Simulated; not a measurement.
# The stack of 1T-HfSTe under silicene, shifted by a third of the diagonal under a gate, part 2 of 2

How does the stack of 1T-HfSTe under silicene, shifted by a third of the diagonal take up charge from its gate?

Plane-wave DFT, PBEsol-D3(BJ), built-in PAW.

So far. Step 8 (Gated layer, added electrons 6×10¹³ per cm²): Against the uncharged case this takes +3.55 V.

## 9. Gated layer, added electrons -6×10¹³ per cm²

input.yaml reads:

```yaml
crystal:
  lattice:
    - [3.7629441638, 0.0, 0.0]
    - [-1.8814720819, 3.2588052389, 0.0]
    - [0.0, 0.0, 43.3564439149]
  atoms:
    - { symbol: Te, position: [0.6666666667, 0.3333333333, 0.4255422801] }
    - { symbol: Hf, position: [0.0, 0.0, 0.4689434234] }
    - { symbol: S, position: [0.3333333333, 0.6666666667, 0.4982328615] }
    - { symbol: Si, position: [0.0, 0.0, 0.5608697805] }
    - { symbol: Si, position: [0.6666666667, 0.3333333333, 0.5744577199] }
  periodic: [true, true, false]
  symmetry: { detect: true }
total_charge: 0.073576
kpoints:
  mp_grid: { grid: [54, 54, 1] }
  band_path:
    path: [[0, 0, 0], [0.5, 0, 0], [0.33333333, 0.33333333, 0], [0, 0, 0]]
    npoints: 16
hamiltonian:
  xc: pbesol
  dispersion: d3bj
scf:
  occupations: { method: fermi_dirac, width: 0.05 }
  convergence: { dr2_threshold: 1.0e-10 }
output:
  forces: true
  eigenvalues: true
  dos: { projected: true, e_range: [-3, 3], de: 0.01 }
  write_potential: true
  write_density: true
  volumetric_format: npy
  elf: true
external_charges:
  - { charge: 0, barrier: 10, axis: 3, height: 27.906, sigma: 0.25 }
  - { charge: -0.073576, axis: 3, height: 29.406, sigma: 0.42 }
```

Command:

```console
$ dft run input.yaml --threads 4 --pin off --max-ram 12288MiB --backend cpu --events-out ev --progress --plain --runs-dir out
```

Run time: 3.9 min. Hardware: 4 threads of Arm Neoverse V2, shared host; peak memory 3.3 GiB; 15 min of CPU time.

The density of states has structure finer than the step of the table below, so its rows give means over 0.1 eV, whole bins alone (the curve runs from -3 to 1.99 eV). Peaks (eV: height): -2.98: 16.1, -2.19: 6.64, -1.50: 5.10, -1.39: 4.82, -1.27: 5.52, 0.85: 6.32, 1.98: 5.36.

The density of states by energy, zero at the Fermi level; means over each step:

energy (eV), density of states (states/eV a cell) and a bar:
```
     -2.9        1.9 ##########
     -2.8        1.9 ##########
     -2.7        2.9 ###############
     -2.6        2.7 ##############
     -2.5        1.8 #########
     -2.4        2.0 ##########
     -2.3        3.0 ################
     -2.2        5.0 ###########################
     -2.1        5.5 ##############################
     -2.0        5.3 #############################
     -1.9        4.1 ######################
     -1.8        4.1 ######################
     -1.7        3.3 ##################
     -1.6        2.3 ############
     -1.5        3.0 ################
     -1.4        3.1 ################
     -1.3        3.6 ###################
     -1.2        5.0 ###########################
     -1.1        4.1 ######################
     -1.0        3.0 ################
     -0.9        2.7 ##############
     -0.8        2.9 ###############
     -0.7        2.3 ############
     -0.6        2.0 ##########
     -0.5        1.5 #######
     -0.4        1.1 #####
     -0.3        0.9 ####
     -0.2        0.7 ###
     -0.1        0.6 ##
      0.0        0.4 #
      0.1        0.2 
      0.2        0.6 ##
      0.3        1.8 #########
      0.4        1.6 ########
      0.5        1.8 #########
      0.6        2.1 ###########
      0.7        2.7 ##############
      0.8        4.4 ########################
      0.9        3.6 ###################
      1.0        2.0 ##########
      1.1        1.8 #########
      1.2        1.2 ######
      1.3        1.4 ######
      1.4        1.6 ########
      1.5        2.2 ############
      1.6        2.2 ###########
      1.7        2.4 ############
      1.8        3.2 #################
      1.9        3.7 ####################
```

Against the uncharged case this takes -3.82 V.

## 10. The series together

This step: plane-wave DFT, PBEsol-D3(BJ), built-in PAW; charging by gates.

The potential behind each gate is read from every run and counted from the uncharged case.

Voltage on the gate against the layer's Fermi level, from the uncharged case. Table of gate voltage by added electrons:

```
added electrons (10¹³ per cm²)  gate voltage (V)
                         -6.00             -3.82
                         -2.00             -1.25
                         -0.50            -0.307
                          0.00                 0
                          0.50             0.305
                          2.00              1.21
                          6.00              3.55
```

Charge step over voltage step between neighbouring densities. Table of total capacitance by added electrons:

```
added electrons (10¹³ per cm²)  total capacitance (µF/cm²)
                         -4.00                        2.50
                         -1.25                        2.55
                         -0.25                        2.61
                          0.25                        2.63
                          1.25                        2.66
                          4.00                        2.74
```

Work function of the face away from the gate. Work function of the far face against added electrons:

```
added electrons (1e13 /cm²)  work function of the far face (eV)
                      -6.00                                4.86
                      -2.00                                4.76
                      -0.50                                4.74
                       0.00                                4.74
                       0.50                                4.73
                       2.00                                4.73
                       6.00                                4.72
```

By hand: 10¹³ electrons per cm² are 0.001 e/Å², which by Gauss's law end a field of 0.181 V/Å. At 6×10¹³ holes per cm² the field towards a gate is 1.086 V/Å, which over the 4.5 Å from the outer atoms would drop 4.89 V; the run needs 3.82 V.

## 11. Relaxing the charged layer, added electrons -6×10¹³ per cm²

This step: plane-wave DFT, PBEsol-D3(BJ), built-in PAW.

The charged layer is pulled towards the gate and its bonds change, so the atoms are relaxed with one height held.

input.yaml, the sections that differ from step 9:

```yaml
kpoints:
  mp_grid: { grid: [18, 18, 1] }
scf:
  occupations: { method: fermi_dirac, width: 0.05 }
  convergence: { dr2_threshold: 1.0e-09 }
relax:
  f_tol: 0.003
  max_steps: 50
  constraints: [{ site: 2, fix: z }]
output:
  write_potential: true
  write_density: true
  volumetric_format: npy
# crystal, total_charge, hamiltonian, external_charges: as in step 9
```

It took 1.7 min on 4 threads; peak memory 1.2 GiB; 6.8 min of CPU time.

Step by step:

```
step  energy less that of the first step (eV)  largest force component (eV/Å)
   1                                   0.0000                          0.1282
   2                                   0.0002                          0.0879
   3                                  -0.0006                          0.0170
   4                                  -0.0006                          0.0105
   5                                  -0.0007                          0.0049
   6                                  -0.0007                          0.0001
```

Relaxation step 2 was tried and not accepted.

The run keeps the 6 symmetry operations that it works with, so distortions that break them were not tested.

The atoms that moved most (Å):

```
atom     dx     dy     dz  length
 Hf2  0.000  0.000  0.011   0.011
 Si5  0.000  0.000  0.009   0.009
 Si4  0.000  0.000  0.009   0.009
```

The relaxed structure:

```
Te Hf S Si
1.0
     3.76294    0.00000    0.00000
    -1.88147    3.25881    0.00000
     0.00000    0.00000   43.35644
Te Hf S Si
1 1 1 2
Direct
  0.66667 0.33333 0.42559
  0.00000 0.00000 0.46919
  0.33333 0.66667 0.49823
  0.00000 0.00000 0.56108
  0.66667 0.33333 0.57467
```

Numbers from this step:

```yaml
energy_at_zero_smearing: -24630.4365 eV
potential_beyond_the_upper_barrier_and_gate_less_the_barrier_from_the_fermi_level: 8.346 eV
```

The relaxation took 6 steps and lowered the energy by 6.6e-4 eV; the largest force on the free atoms ends at 8.5e-5 eV/Å.

## 12. Relaxing the charged layer, added electrons 6×10¹³ per cm²

input.yaml, as its differences from that of step 11:

```diff
@@ -13,3 +13,3 @@
   symmetry: { detect: true }
-total_charge: 0.073576
+total_charge: -0.073576
 kpoints:
@@ -28,3 +28,3 @@
   - { charge: 0, barrier: 10, axis: 3, height: 27.906, sigma: 0.25 }
-  - { charge: -0.073576, axis: 3, height: 29.406, sigma: 0.42 }
+  - { charge: 0.073576, axis: 3, height: 29.406, sigma: 0.42 }
 output:
```

It took 1.8 min on 4 threads; peak memory 1.1 GiB.

Relaxation path:

```
step  energy less that of the first step (eV)  largest force component (eV/Å)
   1                                   0.0000                          0.1076
   2                                   0.0121                          0.1277
   3                                  -0.0014                          0.0853
   4                                  -0.0021                          0.0118
   5                                  -0.0021                          0.0089
   6                                  -0.0021                          0.0031
   7                                  -0.0021                          0.0000
```

Relaxation step 2 was tried and not accepted.

The run keeps the 6 symmetry operations that it works with, so distortions that break them were not tested.

The atoms that moved most (Å):

```
atom     dx     dy      dz  length
 Si4  0.000  0.000  -0.053   0.053
 Si5  0.000  0.000  -0.050   0.050
 Hf2  0.000  0.000  -0.015   0.015
 Te1  0.000  0.000  -0.010   0.010
```

Final coordinates:

```xyz
5
Lattice="3.7629 0.0000 0.0000 -1.8815 3.2588 0.0000 0.0000 0.0000 43.3564" Properties=species:S:1:pos:R:3
Te    1.8815    1.0863   18.4404
Hf    0.0000    0.0000   20.3171
S     0.0000    2.1725   21.6016
Si    0.0000    0.0000   24.2642
Si    1.8815    1.0863   24.8566
```

This step gave:

```
energy at zero smearing                                                             : -24631.1101 eV
potential beyond the upper barrier and gate, less the barrier, from the Fermi level : 0.9806 eV
```

The relaxation took 7 steps and lowered the energy by 0.0021 eV; the largest force on the free atoms ends at 3.7e-5 eV/Å.

## 13. Varying the input

A run with a changed input: it repeats the earlier run at 0.5 × 10¹³ added electrons per cm² with scf.eigensolver.kind to davidson, basis.precision to f64, scf.mixing.algorithm to msr1, scf.mixing.beta to 0.05 and scf.mixing.ndim to 4.

input.yaml, the sections that differ from step 12:

```yaml
total_charge: -0.006131
kpoints:
  mp_grid: { grid: [54, 54, 1] }
  band_path:
    path: [[0, 0, 0], [0.5, 0, 0], [0.33333333, 0.33333333, 0], [0, 0, 0]]
    npoints: 16
scf:
  occupations: { method: fermi_dirac, width: 0.05 }
  convergence: { dr2_threshold: 1.0e-10 }
  eigensolver: { kind: davidson }
  mixing: { algorithm: msr1, beta: 0.05, ndim: 4 }
output:
  forces: true
  eigenvalues: true
  write_potential: true
  write_density: true
  volumetric_format: npy
external_charges:
  - { charge: 0, barrier: 10, axis: 3, height: 27.906, sigma: 0.25 }
  - { charge: 0.006131, axis: 3, height: 29.406, sigma: 0.42 }
basis:
  precision: f64
# crystal, hamiltonian: as in step 12
# relax: removed
```

Elapsed: 4.7 min, on 4 threads; peak memory 2.4 GiB; 19 min of CPU time.

Numbers from this step:

* energy at zero smearing: -24630.9253 eV
* potential beyond the upper barrier and gate, less the barrier, from the Fermi level: 4.233 eV

The electronic bands at the labelled points (eV, zero at the Fermi level):

```
  point  band 25  band 26  band 27  band 28  band 29  band 30  band 31  band 32
      Γ    -0.81    -0.81     0.21     0.21     0.75     0.75     1.52     2.66
halfway    -2.24    -1.74    -1.52    -0.95     0.30     1.80     2.04     2.22
      M    -2.32    -2.32    -1.23    -1.15     0.09     0.65     1.49     2.54
halfway    -3.14    -2.46    -2.25    -0.82     0.51     0.93     2.16     2.53
      K    -3.10    -2.93    -2.49    -0.22    -0.07     1.76     1.76     2.07
halfway    -2.60    -2.07    -1.62    -1.51     0.69     1.61     2.37     2.54
      Γ    -0.81    -0.81     0.21     0.21     0.75     0.75     1.52     2.66
```

```
                                                                                quantity  this run  earlier run  difference
potential beyond the upper barrier and gate, less the barrier, from the Fermi level (eV)     4.233        4.233           0
```

Nothing in the table moves by 0.01 in its unit. The run took 14 SCF cycles against 13.

Of the bands kept, 3 cross the Fermi level on this path.

## 14. A changed input: basis.ecutrho_ratio = 8

Another changed input: it repeats the earlier run at 0.5 × 10¹³ added electrons per cm² with basis.ecutrho_ratio to 8.

input.yaml, as its differences from that of step 13:

```diff
@@ -25,4 +25,2 @@
   convergence: { dr2_threshold: 1.0e-10 }
-  eigensolver: { kind: davidson }
-  mixing: { algorithm: msr1, beta: 0.05, ndim: 4 }
 output:
@@ -37,2 +35,2 @@
 basis:
-  precision: f64
+  ecutrho_ratio: 8
```

Elapsed: 3.5 min, on 4 threads; peak memory 3.6 GiB; 14 min of CPU time.

Electronic bands along the path, in eV, zero at the Fermi level:

```
  point  band 25  band 26  band 27  band 28  band 29  band 30  band 31  band 32
      Γ    -0.81    -0.81     0.21     0.21     0.75     0.75     1.52     2.66
halfway    -2.24    -1.74    -1.52    -0.95     0.30     1.80     2.04     2.22
      M    -2.32    -2.32    -1.23    -1.15     0.09     0.65     1.49     2.54
halfway    -3.14    -2.46    -2.25    -0.82     0.51     0.93     2.16     2.53
      K    -3.10    -2.93    -2.49    -0.22    -0.07     1.76     1.76     2.07
halfway    -2.60    -2.07    -1.62    -1.51     0.69     1.61     2.37     2.54
      Γ    -0.81    -0.81     0.21     0.21     0.75     0.75     1.52     2.66
```

```
                                                                                quantity  this run  earlier run  difference
potential beyond the upper barrier and gate, less the barrier, from the Fermi level (eV)     4.233        4.233      1.0e-4
```

Nothing in the table moves by 0.01 in its unit.

## 15. Summary of results

```
gap with uncharged gates                    : none
gate voltage at 6×10¹³ holes per cm²        : -3.82 V
gate voltage at 6×10¹³ electrons per cm²    : +3.55 V
total capacitance near 4×10¹³ holes per cm² : 2.50 µF/cm²
```

**Reading.** Putting 6×10¹³ holes per cm² on the layer takes -3.82 V on the gate; how far the Fermi level moves against the bands is taken for single layers without spin and with an even electron count alone. Plates 4.5 Å apart would give 1.97 µF/cm² in vacuum; the computed total runs from 2.5 to 2.74 µF/cm². A value over that of the plates means that the screening charge has its centre outside the outer atoms; a low density of states works the other way. Few carriers sample few k-points, so the slopes at the lowest densities depend on the mesh and on the temperature. The gates are charged sheets behind model barriers, not atoms. The main runs have no spin polarisation; a magnetic state could lie lower and would change these results. Spin-orbit coupling is left out, which matters for the bands of elements this heavy. With this functional, D3(BJ) tends to leave the relaxed cell short of measured lattice constants, by some per cent.

[Logs are printed without paths, hosts, clocks, repeated set-up lines and the standing remarks that a program may print on its own settings, such as how far it seeks lower states.]

[Hosts, paths, dates, database ids (printed as entryN), source tags and the programs' standing remarks are cut or masked in the printed files.]

[Maps of the electrostatic potential energy from the program leave out the sawtooth potential of an applied field or a dipole correction, so their vacuum need not be flat; planar profiles and work functions include it.]
